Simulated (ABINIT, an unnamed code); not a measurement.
# BH3 (Pm-3m): zone-centre phonons, part 2 of 2

Which modes does BH3 (Pm-3m) have at the zone centre?

ABINIT 10.8.3; DFT LDA, scalar-relativistic, plane waves, PseudoDojo norm-conserving pseudopotentials.

So far. Step 2 (Relaxation): The volume changes by +0.6 % from the cell with which this run began. Step 4 (Linear response at Γ): The acoustic modes at Γ come out as far as 3.8 cm⁻¹ from zero, where they should vanish, a small numerical error. The relaxed cell has a = 2.787 Å (conventional setting).

The structure was built from a prototype and need not be the compound's stable phase.

### Step 5. Zone-centre analysis

anaddb reads the merged derivatives and imposes the acoustic sum rule.

The input, anaddb.abi:

```
ddb_filepath "gamma_DDB"
output_file "anaddb.abo"
outdata_prefix "anaddb"
asr 1
chneut 1
enunit 2
eivec 1
nph1l 1
qph1l 0.0 0.0 0.0 1.0
```

The input, mrgddb.in:

```
gamma_DDB
merged
2
dfpt_gammao_DDB
gso_DDB
```

Started as:

```console
mrgddb < mrgddb.in > mrgddb.log
OMP_NUM_THREADS=1 anaddb anaddb.abi > anaddb.log
```

anaddb.abo, the main output file:

```text
-outvars_anaddb: echo values of input variables ----------------------

 Miscellaneous information :
      enunit         2
       eivec         1
         asr         1
 First list of wavevector (reduced coord.) :
       nph1l         1
       qph1l
                     0.00000000E+00  0.00000000E+00  0.00000000E+00    1.000E+00

================================================================================

 read the DDB information and perform some checks

  ==== Info on the Cryst% object ====
 Real(R)+Recip(G) space primitive vectors, cartesian coordinates (Bohr,Bohr^-1):
 R(1)=  5.2667601  0.0000000  0.0000000  G(1)=  0.1898701  0.0000000  0.0000000
 R(2)=  0.0000000  5.2667601  0.0000000  G(2)=  0.0000000  0.1898701  0.0000000
 R(3)=  0.0000000  0.0000000  5.2667601  G(3)=  0.0000000  0.0000000  0.1898701
 Unit cell volume ucvol=  1.4609340E+02 bohr^3
 Angles (23,13,12)=  9.00000000E+01  9.00000000E+01  9.00000000E+01 degrees
 Time-reversal symmetry is present
 Reduced atomic positions [iatom, xred, symbol]:
    1)    0.0000000  0.0000000  0.0000000   B
    2)    0.5000000  0.0000000  0.0000000   H
    3)    0.0000000  0.5000000  0.0000000   H
    4)    0.0000000  0.0000000  0.5000000   H

 DDB file with 3 blocks has been read.

================================================================================

 Treat the first list of vectors

  Phonon wavevector (reduced coordinates) :  0.00000  0.00000  0.00000
 Phonon energies in Hartree :
   0.000000E+00  0.000000E+00  0.000000E+00  1.846028E-03  1.846028E-03
   1.846028E-03  2.789879E-03  2.789879E-03  2.789879E-03  7.290807E-03
   7.290807E-03  7.290807E-03
 Phonon energies in meV     :
-  0.000000E+00  0.000000E+00  0.000000E+00  5.023298E+01  5.023298E+01
-  5.023298E+01  7.591648E+01  7.591648E+01  7.591648E+01  1.983930E+02
-  1.983930E+02  1.983930E+02
 Phonon frequencies in cm-1    :
-  0.000000E+00  0.000000E+00  0.000000E+00  4.051563E+02  4.051563E+02
-  4.051563E+02  6.123077E+02  6.123077E+02  6.123077E+02  1.600147E+03
-  1.600147E+03  1.600147E+03
 Phonon frequencies in Thz     :
-  0.000000E+00  0.000000E+00  0.000000E+00  1.214628E+01  1.214628E+01
-  1.214628E+01  1.835652E+01  1.835652E+01  1.835652E+01  4.797121E+01
-  4.797121E+01  4.797121E+01
 Phonon energies in Kelvin  :
-  0.000000E+00  0.000000E+00  0.000000E+00  5.829296E+02  5.829296E+02
-  5.829296E+02  8.809742E+02  8.809742E+02  8.809742E+02  2.302255E+03
-  2.302255E+03  2.302255E+03

 Eigendisplacements
 (will be given, for each mode : in cartesian coordinates
   for each atom the real part of the displacement vector,
   then the imaginary part of the displacement vector - absolute values smaller than 1.0d-7 are set to zero)
  Mode number    1   Energy    0.000000E+00
 Attention : low frequency mode.
   (Could be unstable or acoustic mode)
-  1  0.00000000E+00  0.00000000E+00 -6.29699269E-03
-     0.00000000E+00  0.00000000E+00  0.00000000E+00
-  2  0.00000000E+00  0.00000000E+00 -6.29699293E-03
-     0.00000000E+00  0.00000000E+00  0.00000000E+00
-  3  0.00000000E+00  0.00000000E+00 -6.29699293E-03
-     0.00000000E+00  0.00000000E+00  0.00000000E+00
-  4  0.00000000E+00  0.00000000E+00 -6.29699290E-03
-     0.00000000E+00  0.00000000E+00  0.00000000E+00
  Mode number    2   Energy    0.000000E+00
 Attention : low frequency mode.
   (Could be unstable or acoustic mode)
-  1  2.34954279E-06 -6.29699225E-03  0.00000000E+00
-     0.00000000E+00  0.00000000E+00  0.00000000E+00
-  2  2.34954287E-06 -6.29699249E-03  0.00000000E+00
-     0.00000000E+00  0.00000000E+00  0.00000000E+00
-  3  2.34954287E-06 -6.29699247E-03  0.00000000E+00
-     0.00000000E+00  0.00000000E+00  0.00000000E+00
-  4  2.34954287E-06 -6.29699249E-03  0.00000000E+00
-     0.00000000E+00  0.00000000E+00  0.00000000E+00
  Mode number    3   Energy    0.000000E+00
 Attention : low frequency mode.
   (Could be unstable or acoustic mode)
-  1  6.29699225E-03  2.34954322E-06  0.00000000E+00
-     0.00000000E+00  0.00000000E+00  0.00000000E+00
-  2  6.29699247E-03  2.34954331E-06  0.00000000E+00
-     0.00000000E+00  0.00000000E+00  0.00000000E+00
-  3  6.29699249E-03  2.34954330E-06  0.00000000E+00
-     0.00000000E+00  0.00000000E+00  0.00000000E+00
-  4  6.29699249E-03  2.34954331E-06  0.00000000E+00
-     0.00000000E+00  0.00000000E+00  0.00000000E+00
  Mode number    4   Energy    1.846028E-03
-  1  0.00000000E+00  1.08694082E-07  3.28406558E-03
-     0.00000000E+00  0.00000000E+00  0.00000000E+00
-  2  0.00000000E+00 -4.40933595E-07 -1.33222971E-02
-     0.00000000E+00  0.00000000E+00  0.00000000E+00
-  3  0.00000000E+00 -2.83967754E-07 -1.33222971E-02
-     0.00000000E+00  0.00000000E+00  0.00000000E+00
-  4  0.00000000E+00 -4.40933595E-07 -8.57975624E-03
-     0.00000000E+00  0.00000000E+00  0.00000000E+00
  Mode number    5   Energy    1.846028E-03
-  1  0.00000000E+00 -3.28406558E-03  1.08693973E-07
-     0.00000000E+00  0.00000000E+00  0.00000000E+00
-  2  0.00000000E+00  1.33222971E-02 -4.40933153E-07
-     0.00000000E+00  0.00000000E+00  0.00000000E+00
-  3 -1.09264101E-07  8.57975624E-03 -4.40933153E-07
-     0.00000000E+00  0.00000000E+00  0.00000000E+00
-  4 -1.09264101E-07  1.33222971E-02 -2.83967469E-07
-     0.00000000E+00  0.00000000E+00  0.00000000E+00
  Mode number    6   Energy    1.846028E-03
-  1  3.28406559E-03  0.00000000E+00  0.00000000E+00
-     0.00000000E+00  0.00000000E+00  0.00000000E+00
-  2 -8.57975624E-03 -1.09262316E-07  0.00000000E+00
-     0.00000000E+00  0.00000000E+00  0.00000000E+00
-  3 -1.33222971E-02  0.00000000E+00  0.00000000E+00
-     0.00000000E+00  0.00000000E+00  0.00000000E+00
-  4 -1.33222971E-02 -1.09262316E-07  0.00000000E+00
-     0.00000000E+00  0.00000000E+00  0.00000000E+00
  Mode number    7   Energy    2.789879E-03
-  1  0.00000000E+00  0.00000000E+00  0.00000000E+00
-     0.00000000E+00  0.00000000E+00  0.00000000E+00
-  2  0.00000000E+00  7.69113370E-06  1.64963386E-02
-     0.00000000E+00  0.00000000E+00  0.00000000E+00
-  3  9.36299195E-07  0.00000000E+00 -1.64963386E-02
-     0.00000000E+00  0.00000000E+00  0.00000000E+00
-  4 -9.36299195E-07 -7.69113370E-06  0.00000000E+00
-     0.00000000E+00  0.00000000E+00  0.00000000E+00
  Mode number    8   Energy    2.789879E-03
-  1  0.00000000E+00  0.00000000E+00  0.00000000E+00
-     0.00000000E+00  0.00000000E+00  0.00000000E+00
-  2  0.00000000E+00  1.64963386E-02 -7.69102905E-06
-     0.00000000E+00  0.00000000E+00  0.00000000E+00
-  3 -1.84328199E-06  0.00000000E+00  7.69102905E-06
-     0.00000000E+00  0.00000000E+00  0.00000000E+00
-  4  1.84328199E-06 -1.64963386E-02  0.00000000E+00
-     0.00000000E+00  0.00000000E+00  0.00000000E+00
  Mode number    9   Energy    2.789879E-03
-  1  0.00000000E+00  0.00000000E+00  0.00000000E+00
-     0.00000000E+00  0.00000000E+00  0.00000000E+00
-  2  0.00000000E+00  1.84284526E-06 -9.37158486E-07
-     0.00000000E+00  0.00000000E+00  0.00000000E+00
-  3  1.64963403E-02  0.00000000E+00  9.37158486E-07
-     0.00000000E+00  0.00000000E+00  0.00000000E+00
-  4 -1.64963403E-02 -1.84284526E-06  0.00000000E+00
-     0.00000000E+00  0.00000000E+00  0.00000000E+00
  Mode number   10   Energy    7.290807E-03
-  1  0.00000000E+00  0.00000000E+00  5.52765685E-04
-     0.00000000E+00  0.00000000E+00  0.00000000E+00
-  2  0.00000000E+00  0.00000000E+00  7.41576222E-03
-     0.00000000E+00  0.00000000E+00  0.00000000E+00
-  3  0.00000000E+00  0.00000000E+00  7.41576222E-03
-     0.00000000E+00  0.00000000E+00  0.00000000E+00
-  4  0.00000000E+00  0.00000000E+00 -2.07603988E-02
-     0.00000000E+00  0.00000000E+00  0.00000000E+00
  Mode number   11   Energy    7.290807E-03
-  1  0.00000000E+00 -5.52765684E-04  0.00000000E+00
-     0.00000000E+00  0.00000000E+00  0.00000000E+00
-  2 -4.34300410E-07 -7.41576221E-03  0.00000000E+00
-     0.00000000E+00  0.00000000E+00  0.00000000E+00
-  3  1.55135197E-07  2.07603988E-02  0.00000000E+00
-     0.00000000E+00  0.00000000E+00  0.00000000E+00
-  4  1.55135197E-07 -7.41576221E-03  0.00000000E+00
-     0.00000000E+00  0.00000000E+00  0.00000000E+00
  Mode number   12   Energy    7.290807E-03
-  1  5.52765684E-04  0.00000000E+00  0.00000000E+00
-     0.00000000E+00  0.00000000E+00  0.00000000E+00
-  2 -2.07603988E-02  1.55135197E-07  0.00000000E+00
-     0.00000000E+00  0.00000000E+00  0.00000000E+00
-  3  7.41576221E-03 -4.34300410E-07  0.00000000E+00
-     0.00000000E+00  0.00000000E+00  0.00000000E+00
-  4  7.41576221E-03  1.55135197E-07  0.00000000E+00
-     0.00000000E+00  0.00000000E+00  0.00000000E+00

 Analysis of degeneracies and characters (maximum tolerance=1.00E-06 a.u.)
 For each vibration mode, or group of modes if degenerate,
 the characters are given for each symmetry operation (see the list in the log file).
 Symmetry characters of vibration mode #   1
       degenerate with vibration modes #   2 to    3
  3.0 -3.0 -1.0  1.0 -1.0  1.0 -1.0  1.0  1.0 -1.0 -1.0  1.0  1.0 -1.0 -1.0  1.0
 -0.0  0.0  0.0 -0.0 -0.0  0.0 -0.0  0.0  1.0 -1.0 -1.0  1.0 -1.0  1.0  1.0 -1.0
 -0.0  0.0 -0.0  0.0 -0.0  0.0  0.0 -0.0  1.0 -1.0  1.0 -1.0 -1.0  1.0 -1.0  1.0
 Symmetry characters of vibration mode #   4
       degenerate with vibration modes #   5 to    6
  3.0 -3.0 -1.0  1.0 -1.0  1.0 -1.0  1.0  1.0 -1.0 -1.0  1.0  1.0 -1.0 -1.0  1.0
  0.0 -0.0 -0.0  0.0 -0.0  0.0  0.0 -0.0  1.0 -1.0 -1.0  1.0 -1.0  1.0  1.0 -1.0
  0.0 -0.0 -0.0  0.0  0.0 -0.0 -0.0  0.0  1.0 -1.0  1.0 -1.0 -1.0  1.0 -1.0  1.0
 Symmetry characters of vibration mode #   7
       degenerate with vibration modes #   8 to    9
  3.0 -3.0 -1.0  1.0 -1.0  1.0 -1.0  1.0 -1.0  1.0  1.0 -1.0 -1.0  1.0  1.0 -1.0
  0.0 -0.0 -0.0  0.0  0.0 -0.0 -0.0  0.0 -1.0  1.0  1.0 -1.0  1.0 -1.0 -1.0  1.0
  0.0 -0.0  0.0 -0.0 -0.0  0.0 -0.0  0.0 -1.0  1.0 -1.0  1.0  1.0 -1.0  1.0 -1.0
 Symmetry characters of vibration mode #  10
       degenerate with vibration modes #  11 to   12
  3.0 -3.0 -1.0  1.0 -1.0  1.0 -1.0  1.0  1.0 -1.0 -1.0  1.0  1.0 -1.0 -1.0  1.0
 -0.0  0.0  0.0 -0.0 -0.0  0.0  0.0 -0.0  1.0 -1.0 -1.0  1.0 -1.0  1.0  1.0 -1.0
 -0.0  0.0 -0.0  0.0  0.0 -0.0  0.0 -0.0  1.0 -1.0  1.0 -1.0 -1.0  1.0 -1.0  1.0
-
```

This step gave:

- lowest optical zone-centre mode: 405.2 cm⁻¹

No LO-TO term; unit eigenvectors of the mass-weighted matrix, from anaddb's displacements. Modes at Γ, with each element's share of the kinetic energy:

```csv
mode,frequency (cm⁻¹),symmetry,B %,H %
1,0.0,acoustic,78,22
2,0.0,acoustic,78,22
3,0.0,acoustic,78,22
4,405.2,T1u,21,79
5,405.2,T1u,21,79
6,405.2,T1u,21,79
7,612.3,T2u,0,100
8,612.3,T2u,0,100
9,612.3,T2u,0,100
10,1600.1,T1u,1,99
11,1600.1,T1u,1,99
12,1600.1,T1u,1,99
```

Displacements in mode 4 (405.2 cm⁻¹), the largest set to 1:
```
B1   0.00  0.00  0.25
H2   0.00  0.00 -1.00
H3   0.00  0.00 -1.00
H4   0.00  0.00 -0.64
```

Displacements in mode 7 (612.3 cm⁻¹), the largest set to 1:
```
B1   0.00  0.00  0.00
H2   0.00  0.00  1.00
H3   0.00  0.00 -1.00
H4   0.00  0.00  0.00
```

The rule moves no optical mode by more than 0.1 cm⁻¹.

### Step 6. Results

```yaml
space_group_after_relaxation: Pm-3m
volume_per_atom: 5.41 Å³
highest_optical_zone_centre_mode_no_lo_to_term: 1600 cm⁻¹
lowest_optical_zone_centre_mode: 405.2 cm⁻¹
imaginary_optical_modes_at_the_zone_centre_no_q_mesh_in_this_session: none
```

At the LDA level the optical modes of BH3 (Pm-3m) at the zone centre run from 405 to 1600 cm⁻¹. These are harmonic frequencies: anharmonic shifts and widths and the lattice's thermal expansion are left out. The Fermi-Dirac smearing of 0.01 Ha is an electronic temperature of 3158 K, which adds a pressure of its own and can shift the volume and soft modes. In a metal the frequencies hang on the k mesh and the smearing, most of all near Kohn anomalies. The structure is a hypothetical one, built on a prototype.

[Host names and launcher messages were left out of these logs when they were recorded.]

[Logs are printed without paths, hosts, clocks, repeated set-up lines and the standing remarks that a program may print on its own settings, such as how far it seeks lower states.]

[Hosts, paths, dates, database ids (printed as entryN), source tags and the programs' standing remarks are cut or masked in the printed files.]
